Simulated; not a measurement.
# 1T-VSe2 monolayer in a perpendicular field, part 2 of 2

What dipole does a perpendicular field induce in the 1T-VSe2 monolayer? A positive field points along +c.

Plane-wave DFT, PBE-D3(BJ), built-in PAW (set soft_1); PAW set soft_1.

So far. Step 2 (Relaxing the slab): The lattice constant a goes from 3.330 to 3.285 Å.

## Step 3: Single point, field 0

A sawtooth potential applies the field, turning back in the middle of the vacuum. With the dipole correction the typed value is the field outside the slab. The induced dipole is small, so the SCF threshold is tight.

The cell differs from the one that the last finished run ended in (c 37.992 → 21.178 Å).

input.yaml reads:

```yaml
crystal:
  lattice:
    - [3.2846998097, 0.0, 0.0]
    - [-1.6423499048, 2.844633479, 0.0]
    - [0.0, 0.0, 21.1781774955]
  atoms:
    - { symbol: Se, position: [0.6666666667, 0.3333333333, 0.4249657461], spin: -0.03 }
    - { symbol: V, position: [0.0, 0.0, 0.5], spin: 0.41 }
    - { symbol: Se, position: [0.3333333333, 0.6666666667, 0.5750342539], spin: -0.03 }
magnetization:
  spin_polarized: true
kpoints:
  mp_grid: { grid: [18, 18, 1] }
  band_path:
    path: [[0, 0, 0], [0.5, 0, 0], [0.33333333, 0.33333333, 0], [0, 0, 0]]
    npoints: 16
hamiltonian:
  xc: pbe
  dispersion: d3bj
  pseudopotentials: { kind: paw, paw: { folder: soft_1 } }
scf:
  occupations: { method: fermi_dirac, width: 0.02585 }
  convergence: { dr2_threshold: 1.0e-10 }
efield:
  axis: 3
  dipole_correction: true
  ramp_position: 0.97
  ramp_width: 0.06
  amplitude: 0
output:
  dos: { projected: true, e_range: [-6, 5] }
  write_potential: true
  write_density: true
  volumetric_format: npy
  elf: true
```

Run with:

```console
dft run input.yaml --threads 2 --pin off --max-ram 3072MiB --backend cpu --events-out ev --progress --plain --runs-dir out
```

Numbers of over 12 decimals in the logs are rounded to 6 here.

Output:

```text
[...]
Crystal: 3 atoms, lattice volume = 197.884 Å³
Basis set: ecut = 420 eV, 3971 PW (Γ)
Bands: 28, of which v1, the nominal top of the filled ones, is band 23 counted from 1 (22 counted from 0)
Symmetry: 6 space group operations
k-points: 37 of 324 (time reversal used)
[...]
Starting moments: Σ|m| = 0.47 μB on 3 of 3 sites
[...]
SCF iter   1: F=—  HF=-13853.159025 eV  |F-HF|=—  |Δ(HF+E_count)|=         —  Δρ=1.04e-2 (↑1.04e-2 ↓9.59e-3)  dr2=1.50e0  dr2_m=5.20e-3  M=0.337 μB ∫|m|=0.398 μB  β_m=1.00  ethr=3.10e-3  p=0.000 e·Å  D=8.09e-14 V/Å  ΔV_dip=-0.00 eV  dr2_dipole=4.58e-9  V_vac-E_F(+/−)=5.71/5.71 eV  ⟨swp⟩=10.3  Hψ=10799  notcnv=0
[...]
efield: sawtooth ramp at fractional position 0.9700 (set: `efield.ramp_position`, or a place that a band, a saddle search or an elastic batch's reference lends), width 0.0600; the density the first Hamiltonian is built on has a dipole p = 0.000 e·Å; the dipole correction subtracts the counter field D = 8.09e-14 V/Å, which shifts the + side's vacuum level by -0.00 eV against the − side's; the planar-averaged density in the ramp window peaks in size at 3.2e-6 e/Å³
[...]
SCF iter   2: F=—  HF=-13853.185691 eV  |F-HF|=—  |Δ(HF+E_count)|=   2.67e-2  Δρ=6.00e-3 (↑5.45e-3 ↓6.00e-3)  dr2=3.12e-1  dr2_m=1.13e-3  M=0.370 μB ∫|m|=0.448 μB  β_m=0.42  ethr=3.10e-3  p=0.000 e·Å  D=3.03e-6 V/Å  ΔV_dip=-0.00 eV  dr2_dipole=2.91e-10  V_vac-E_F(+/−)=5.13/5.13 eV  ⟨swp⟩=2.0  Hψ=3288  notcnv=0  defer=74
density mixer auto → msr1: a metal under ldos (density of states about μ 1.07 of a free-electron gas's, 14 screened modes)
SCF iter   3: F=—  HF=-13853.558526 eV  |F-HF|=—  |Δ(HF+E_count)|=   3.73e-1  Δρ=3.28e-3 (↑2.67e-3 ↓3.28e-3)  dr2=2.56e-2  dr2_m=7.13e-3  M=0.427 μB ∫|m|=0.531 μB  β_m=0.62  ethr=6.94e-4  p=0.000 e·Å  D=1.35e-5 V/Å  ΔV_dip=-0.00 eV  dr2_dipole=2.48e-9  V_vac-E_F(+/−)=4.79/4.79 eV  ⟨swp⟩=2.1  Hψ=2914  notcnv=0  defer=74
[...]
SCF iter  12: F=-13853.651066 eV  HF=-13853.651066 eV  |F-HF|=6.55e-11  |Δ(HF+E_count)|=  4.42e-10  Δρ=6.42e-8 (↑6.42e-8 ↓5.75e-8)  dr2=3.74e-11  dr2_m=2.25e-12  M=0.516 μB ∫|m|=0.687 μB  ethr=1.00e-12  p=-0.000 e·Å  D=-4.81e-7 V/Å  ΔV_dip=0.00 eV  dr2_dipole=1.73e-12  V_vac-E_F(+/−)=4.93/4.93 eV  ⟨swp⟩=10.7  Hψ=7942  notcnv=0
SCF 1 converged in 12 iterations: F = -13853.651066 eV  dr2 = 3.74e-11
[...]
NSCF: frozen V_eff on 49 k-points
efield: sawtooth ramp at fractional position 0.9700 (kept from the solve that this one continues, or follows in the run), width 0.0600; the density the first Hamiltonian is built on has a dipole p = -0.000 e·Å; the dipole correction subtracts the counter field D = -4.81e-7 V/Å, which shifts the + side's vacuum level by +0.00 eV against the − side's; the planar-averaged density in the ramp window peaks in size at 2.8e-6 e/Å³
SCF converged after 12 iterations
Magnetization: 0.5159 μB (22.7580 up, 22.2420 down)
Absolute magnetization: 0.6857 μB (∫|ρ↑−ρ↓|, with the PAW one-centre terms)
[...]
Per-site moments (μB) at R_I (Å): [(-0.027614, 1.020604), (0.493165, 1.020604), (-0.027614, 1.020604)]
Free energy (F): -13853.651066 eV
[...]
Internal energy: -13853.647475 eV  (E = F + TS)
E sigma→0 (E₀):  -13853.649270 eV
Entropy (-TS):   -0.003591 eV (-1.197 meV/atom)
Fermi energy:    -0.258711 eV
Dipole field:    D = 0.000001 V/Å  (p = 0.000001 e·Å, saw-weighted, corrected)
Work function:   Φ+ = 4.9285 eV   Φ− = 4.9285 eV
Levels:          The Fermi level and band energies are counted from a zero that moves with the ramp; work functions are not
[...]
--- Band table (eV; the first three rows and the last of 74) ---
  k-point 0 ↑: bands = [... 19 lower, -2.5020, -0.5717, -0.5717, -0.5691, 0.7958, 0.7958, 3.1311, 3.1311, ... 1 higher]
  k-point 1 ↑: bands = [... 19 lower, -2.1929, -0.7262, -0.6563, -0.5765, 0.6858, 0.8396, 2.8807, 3.0814, ... 1 higher]
  k-point 2 ↑: bands = [... 19 lower, -1.9679, -1.2287, -0.8548, -0.6024, 0.5345, 0.9167, 2.3588, 2.9627, ... 1 higher]
  k-point 36 ↓: bands = [... 19 lower, -3.7183, -3.0002, -3.0002, 0.8489, 0.8489, 0.9604, 2.3614, 2.3614, ... 1 higher]
```

Run time: 41 s. Hardware: 2 threads of Arm Neoverse V1, shared host; peak memory 0.72 GiB.

In the SCF lines HF is the Harris–Foulkes energy and dr2 the Hartree energy of the density residual, in eV; the loop may stop once dr2 is under the threshold and the program's other checks hold. Hψ counts applications of the Hamiltonian.

Numbers from this step:

```
energy at zero smearing   : -13853.6493 eV
total moment              : 0.5159 μB
site moments              : -0.02761, 0.4932, -0.02761 μB
work function, upper face : 4.928 eV
dipole along the normal   : 1.42e-6 e·Å
```

Running mean over a fixed 2.5 Å (it still follows the layers) of the planar mean; the ramp of the sawtooth is left out. Electron's electrostatic potential energy less the Fermi level against z:

z (Å), electron's electrostatic potential energy less the Fermi level (eV) and a bar from the least value:
```
      3.0       4.93 ##############################
      3.5       4.93 ##############################
      4.0       4.93 ##############################
      4.5       4.93 ##############################
      5.0       4.93 ##############################
      5.5       4.92 ##############################
      6.0       4.89 ##############################
      6.5       4.76 ##############################
      7.0       4.14 ############################
      7.5       2.61 ########################
      8.0       0.94 ####################
      8.5      -0.99 ################
      9.0      -3.30 ##########
      9.5      -5.80 ####
     10.0      -7.04 #
     10.5      -7.42 
     11.0      -7.22 
     11.5      -6.41 ##
     12.0      -4.26 ########
     12.5      -1.73 ##############
     13.0       0.28 ###################
     13.5       2.03 #######################
     14.0       3.66 ###########################
     14.5       4.63 #############################
     15.0       4.86 ##############################
     15.5       4.91 ##############################
     16.0       4.92 ##############################
     16.5       4.93 ##############################
     17.0       4.93 ##############################
     17.5       4.93 ##############################
     18.0       4.93 ##############################
```

The density of states has structure finer than the step of the table below, so its rows give means over 0.25 eV, whole bins alone (the curve runs from -6 to 1.99 eV). Peaks (eV: height): total -4.760: 5.98, -3.350: 6.92, -2.360: 6.60, 0.670: 7.79, 0.750: 6.54, 1.000: 12.8, 1.140: 6.83; up -4.760: 4.25, -3.350: 4.99, -2.360: 4.49, -0.320: 4.88, 0.670: 7.31, 0.750: 6.18, 1.000: 11.2; down -4.700: 3.17, -2.310: 3.24, 0.200: 3.80, 1.140: 4.85, 1.200: 4.93, 1.390: 2.86, 1.550: 4.70.

The density of states by energy, zero at the Fermi level; means over each step; values in states/eV a cell:

```csv
energy (eV),total,up,down
-5.75,0.783,0.394,0.389
-5.50,0.904,0.490,0.415
-5.25,1.47,0.768,0.703
-5.00,2.38,1.14,1.25
-4.75,3.99,2.07,1.92
-4.50,2.43,1.20,1.23
-4.25,1.66,0.781,0.875
-4.00,0.914,0.445,0.470
-3.75,2.10,1.19,0.901
-3.50,2.94,1.65,1.30
-3.25,2.97,1.28,1.69
-3.00,2.32,1.32,0.995
-2.75,3.40,1.74,1.67
-2.50,3.73,1.90,1.84
-2.25,4.66,2.48,2.18
-2.00,2.83,1.23,1.60
-1.75,2.53,1.24,1.29
-1.50,1.65,0.803,0.849
-1.25,1.37,0.744,0.630
-1.00,1.38,0.675,0.710
-0.75,1.09,0.727,0.361
-0.50,1.57,1.12,0.448
-0.25,2.19,1.50,0.691
0.00,1.59,0.630,0.957
0.25,1.91,0.463,1.44
0.50,1.50,0.927,0.570
0.75,4.05,3.66,0.384
1.00,5.56,3.42,2.14
1.25,2.92,0.327,2.59
1.50,2.59,0,2.59
1.75,0.560,0.246,0.314
```

Projected DOS per atom over height of the atomic layer and energy from the Fermi level. Layers: Se V Se from below.

Values in states/eV, 22 rows by 3 columns, each cell a mean:
```
0.09 0.44 0.09
0.22 2.00 0.22
0.73 3.84 0.73
0.42 2.52 0.42
0.14 1.07 0.14
0.19 1.32 0.19
0.23 1.51 0.23
0.24 0.62 0.24
0.43 0.52 0.43
0.59 0.38 0.59
0.94 0.57 0.94
1.38 1.33 1.38
1.26 1.14 1.26
0.94 0.88 0.94
1.03 0.82 1.03
0.87 0.64 0.87
0.39 0.27 0.39
0.80 0.43 0.80
1.46 0.56 1.46
0.78 0.37 0.78
0.38 0.24 0.38
0.26 0.18 0.26
```
Columns: height of the atomic layer (Å) from 9 to 12.2; rows upwards: energy from the Fermi level (eV) from -5.96 to 1.96.

Projected DOS per atom, spin up over height of the atomic layer and energy from the Fermi level. Layers: Se V Se from below.

Ten even steps from '_' (0.00 states/eV) to '@' (2.14 states/eV), each cell a mean:
```
__..__
______
..%%..
..@@..
__..__
__::__
__++__
__::__
__..__
......
::..::
------
::::::
::::::
::..::
::..::
______
......
--..--
..__..
______
______
```
Columns: height of the atomic layer (Å) from 9 to 12.2; rows upwards: energy from the Fermi level (eV) from -5.96 to 1.96.

Projected DOS per atom, spin down over height of the atomic layer and energy from the Fermi level. Layers: Se V Se from below.

Ten even steps from '_' (0.01 states/eV) to '@' (2.10 states/eV), each cell a mean:
```
______
..@@..
..@@..
__..__
__--__
__==__
__..__
______
..__..
..__..
::..::
------
::::::
::..::
::..::
......
______
..__..
--..--
..__..
______
______
```
Columns: height of the atomic layer (Å) from 9 to 12.2; rows upwards: energy from the Fermi level (eV) from -5.96 to 1.96.

Deep bands are left out, so band numbers here count from the lowest band kept and differ from the log's. The electronic bands at the labelled points (eV, zero at the Fermi level; # counts the bands kept):

```csv
point,up #5,up #6,up #7,up #8,down #5,down #6,down #7,down #8
Γ,-0.31,-0.31,-0.31,1.05,0.21,0.21,0.22,1.01
halfway,-1.66,-1.01,-0.64,0.77,-1.65,-0.79,-0.16,1.23
M,-2.39,-1.03,-0.87,0.64,-2.37,-0.89,-0.59,1.18
halfway,-2.69,-2.48,-0.01,0.73,-2.62,-2.43,0.39,1.25
K,-2.82,-2.82,0.61,0.63,-2.74,-2.74,1.11,1.11
halfway,-2.29,-1.47,-0.19,0.61,-2.18,-1.40,0.34,0.92
Γ,-0.31,-0.31,-0.31,1.05,0.21,0.21,0.22,1.01
```

Site moment by atom:

```csv
atom,site moment (μB)
Se1,-0.028
V2,0.493
Se3,-0.028
```

Spin density in the ca plane at fractional y = 0.000, with atoms of V within 0.2 Å of it.

Ten even steps from '0' (-0.01 e/Å³) to '9' (0.56 e/Å³), each cell a mean:
```
00000000000000000000001475200000000000000000
00000000000000000000000121000000000000000000
00000000000000000000000000000000000000000000
00000000000000000000000000000000000000000000
00000000000000000000000000000000000000000000
00000000000000000000000000000000000000000000
00000000000000000000000010000000000000000000
00000000000000000000001243100000000000000000
00000000000000000000002597310000000000000000
```
Columns run along c (16.0 Å, from fractional 0.08 to 0.84 of the cell), rows up along a (3.3 Å). Atoms in or near the plane, at fractional coordinates: V at (0.50, 0.00).

Valence density in the ca plane at fractional y = 0.000, with atoms of V within 0.2 Å of it. It is the smooth field of the valence electrons, not physical close to the nuclei.

Values in units of 1e0 e/Å³, 5 rows by 16 columns, each cell a mean:
```
0.0 0.0 0.0 0.0 0.0 0.0 0.1 0.2 3.6 3.4 0.2 0.1 0.0 0.0 0.0 0.0
0.0 0.0 0.0 0.0 0.0 0.0 0.1 0.4 0.4 0.4 0.4 0.1 0.0 0.0 0.0 0.0
0.0 0.0 0.0 0.0 0.0 0.0 0.2 0.5 0.3 0.3 0.5 0.2 0.0 0.0 0.0 0.0
0.0 0.0 0.0 0.0 0.0 0.0 0.1 0.3 0.7 0.7 0.3 0.1 0.0 0.0 0.0 0.0
0.0 0.0 0.0 0.0 0.0 0.0 0.0 0.2 5.4 5.1 0.2 0.0 0.0 0.0 0.0 0.0
```
Columns run along c (16.0 Å, from fractional 0.08 to 0.84 of the cell), rows up along a (3.3 Å). Atoms in or near the plane, at fractional coordinates: V at (0.50, 0.00).

ELF of down spins in the ca plane at fractional y = 0.000, with atoms of V within 0.2 Å of it. It is the smooth field of the valence electrons, not physical close to the nuclei.

Ten even steps from '0' (0.00) to '9' (0.75), each cell a mean:
```
00000000000000000012213899512210000000000000
00000000000000000135642466335542100000000000
00000000000000013578885211478886410000000000
00000000000000025899998523799999631000000000
00000000000000136899998534799999741000000000
00000000000000014789997312589998521000000000
00000000000000001357763233257764210000000000
00000000000000000013322798423321000000000000
00000000000000000001113899511110000000000000
```
Columns run along c (16.0 Å, from fractional 0.08 to 0.84 of the cell), rows up along a (3.3 Å). Atoms in or near the plane, at fractional coordinates: V at (0.50, 0.00).

The work function of the upper face is 4.93 eV.

## Step 4: Atoms held, field 0.1 V/Å

input.yaml: that of step 3 with these lines changed.

```diff
@@ -26,7 +26,6 @@
   dipole_correction: true
-  ramp_position: 0.97
-  ramp_width: 0.06
-  amplitude: 0
+  ramp_position: 0.9481
+  ramp_width: 0.1039
+  amplitude: 0.1
 output:
-  dos: { projected: true, e_range: [-6, 5] }
   write_potential: true
@@ -34,2 +33 @@
   volumetric_format: npy
-  elf: true
```

Output:

```text
[...]
Crystal: 3 atoms, lattice volume = 197.884 Å³
Basis set: ecut = 420 eV, 3971 PW (Γ)
Bands: 28, of which v1, the nominal top of the filled ones, is band 23 counted from 1 (22 counted from 0)
Symmetry: 6 space group operations
k-points: 37 of 324 (time reversal used)
[...]
Starting moments: Σ|m| = 0.47 μB on 3 of 3 sites
[...]
k-point 1 ↑: bands = [... 19 lower, -2.1936, -0.7267, -0.6569, -0.5770, 0.6853, 0.8391, 2.8800, 3.0809, ... 1 higher]
  k-point 2 ↑: bands = [... 19 lower, -1.9685, -1.2293, -0.8553, -0.6029, 0.5339, 0.9162, 2.3581, 2.9622, ... 1 higher]
  k-point 36 ↓: bands = [... 19 lower, -3.7188, -3.0107, -2.9908, 0.8477, 0.8490, 0.9599, 2.3601, 2.3615, ... 1 higher]
[key lines of the parts left out:]
SCF converged after 12 iterations
Magnetization: 0.5159 μB (22.7580 up, 22.2420 down)
Free energy (F): -13853.652479 eV
Fermi energy:    -0.259262 eV
Dipole field:    D = 0.025845 V/Å  (p = 0.028263 e·Å, saw-weighted, corrected)
```

It took 40 s on 2 threads; peak memory 0.72 GiB.

The dipole is 0.0283 e·Å.

## Step 5: Single point, field -0.1 V/Å

input.yaml: that of step 4 with these lines changed.

```diff
@@ -28,3 +28,3 @@
   ramp_width: 0.1039
-  amplitude: 0.1
+  amplitude: -0.1
 output:
```

Output:

```text
[...]
Crystal: 3 atoms, lattice volume = 197.884 Å³
Basis set: ecut = 420 eV, 3971 PW (Γ)
Bands: 28, of which v1, the nominal top of the filled ones, is band 23 counted from 1 (22 counted from 0)
Symmetry: 6 space group operations
k-points: 37 of 324 (time reversal used)
[...]
Starting moments: Σ|m| = 0.47 μB on 3 of 3 sites
[...]
k-point 1 ↑: bands = [... 19 lower, -2.1934, -0.7266, -0.6567, -0.5768, 0.6854, 0.8392, 2.8801, 3.0810, ... 1 higher]
  k-point 2 ↑: bands = [... 19 lower, -1.9684, -1.2291, -0.8552, -0.6028, 0.5341, 0.9163, 2.3582, 2.9624, ... 1 higher]
  k-point 36 ↓: bands = [... 19 lower, -3.7186, -3.0105, -2.9907, 0.8478, 0.8491, 0.9600, 2.3603, 2.3617, ... 1 higher]
[key lines of the parts left out:]
SCF converged after 12 iterations
Magnetization: 0.5159 μB (22.7580 up, 22.2420 down)
Free energy (F): -13853.652479 eV
Fermi energy:    -0.259104 eV
Dipole field:    D = -0.025845 V/Å  (p = -0.028263 e·Å, saw-weighted, corrected)
```

Run time: 40 s. Hardware: 2 threads; peak memory 0.72 GiB.

The dipole is -0.0283 e·Å.

## Step 6: Response, atoms held

This step: plane-wave DFT, PBE-D3(BJ), built-in PAW (set soft_1); response to a field along the normal, atoms held; PAW set soft_1.

The dipoles give the slope, and the difference of two potentials shows where the field is screened.

Numbers from this step:

```
equivalent conductor thickness p/(ε₀AE) : 5.473 Å
distance between the outer atoms        : 3.178 Å
```

Table of dipole of the cell by applied field:

```csv
applied field (V/Å),dipole of the cell (e·Å)
-0.1000,-0.0283
0.0000,1.4e-6
0.1000,0.0283
```

The total moment stays at 0.516 μB for applied field from -0.1 to 0.1 V/Å.

Local field over the applied field, running mean. From the potentials at -0.1 and 0.1 V/Å; running mean over 2.5 Å. Table of local field over applied field by z:

z (Å), local field over applied field and a bar:
```
      4.5      0.998 ##############################
      5.0      0.995 ##############################
      5.5      0.986 ##############################
      6.0      0.961 #############################
      6.5      0.901 ###########################
      7.0      0.783 #######################
      7.5      0.619 ##################
      8.0      0.442 #############
      8.5      0.268 #######
      9.0      0.132 ###
      9.5      0.064 #
     10.0      0.039 
     10.5      0.025 
     11.0      0.033 
     11.5      0.053 #
     12.0      0.100 ##
     12.5      0.213 ######
     13.0      0.379 ###########
     13.5      0.556 ################
     14.0      0.728 ######################
     14.5      0.866 ##########################
     15.0      0.945 ############################
     15.5      0.979 #############################
     16.0      0.993 ##############################
     16.5      0.998 ##############################
     17.0      0.999 ##############################
```

Electrons, planar mean, per unit field. Table of induced electron density by z:

```csv
z (Å),induced electron density (e/Å³ per V/Å)
4.12,2.8e-6
4.56,7.8e-6
5.00,2.1e-5
5.44,5.6e-5
5.88,1.4e-4
6.32,3.5e-4
6.77,8.2e-4
7.21,0.00177
7.65,0.00316
8.09,0.00352
8.53,0.00139
8.97,7.2e-4
9.41,7.6e-4
9.85,-5.1e-4
10.29,-6.2e-4
10.88,6.2e-4
11.32,5.1e-4
11.77,-7.6e-4
12.21,-7.2e-4
12.65,-0.00139
13.09,-0.00352
13.53,-0.00316
13.97,-0.00177
14.41,-8.2e-4
14.85,-3.5e-4
15.30,-1.4e-4
15.74,-5.6e-5
16.18,-2.1e-5
16.62,-7.8e-6
17.06,-2.8e-6
```

By hand: between -0.1 and 0.1 V/Å the dipole changes by 0.05653 e·Å, a slope of 0.2826 e·Å²/V. A perfect conductor of thickness t has p = ε₀AEt, so t = 180.95 × 0.2826 / 9.344 = 5.47 Å (e/ε₀ = 180.95 V·Å, A in Å²).

The induced dipole is that of a conductor 5.47 Å thick.

## Step 7: Summary of results

| Quantity | Value |
| --- | --- |
| gap without field | none |
| work function, upper face | 4.93 eV |
| equivalent conductor thickness, atoms held | 5.47 Å |

In words: The induced dipole equals that of a perfect conductor 5.47 Å thick, while the outer atoms lie 3.18 Å apart. There is no gap over 0.03 eV, with or without the field. For an open d or f shell that can be the fault of a semilocal functional without a Hubbard term. The magnetic order is the one reached from the typed start; other orders were not compared. Spin-orbit coupling is left out.

[Logs are printed without paths, hosts, clocks, repeated set-up lines and the standing remarks that a program may print on its own settings, such as how far it seeks lower states.]

[Hosts, paths, dates, database ids (printed as entryN), source tags and the programs' standing remarks are cut or masked in the printed files.]

[Maps of the electrostatic potential energy from the program leave out the sawtooth potential of an applied field or a dipole correction, so their vacuum need not be flat; planar profiles and work functions include it.]
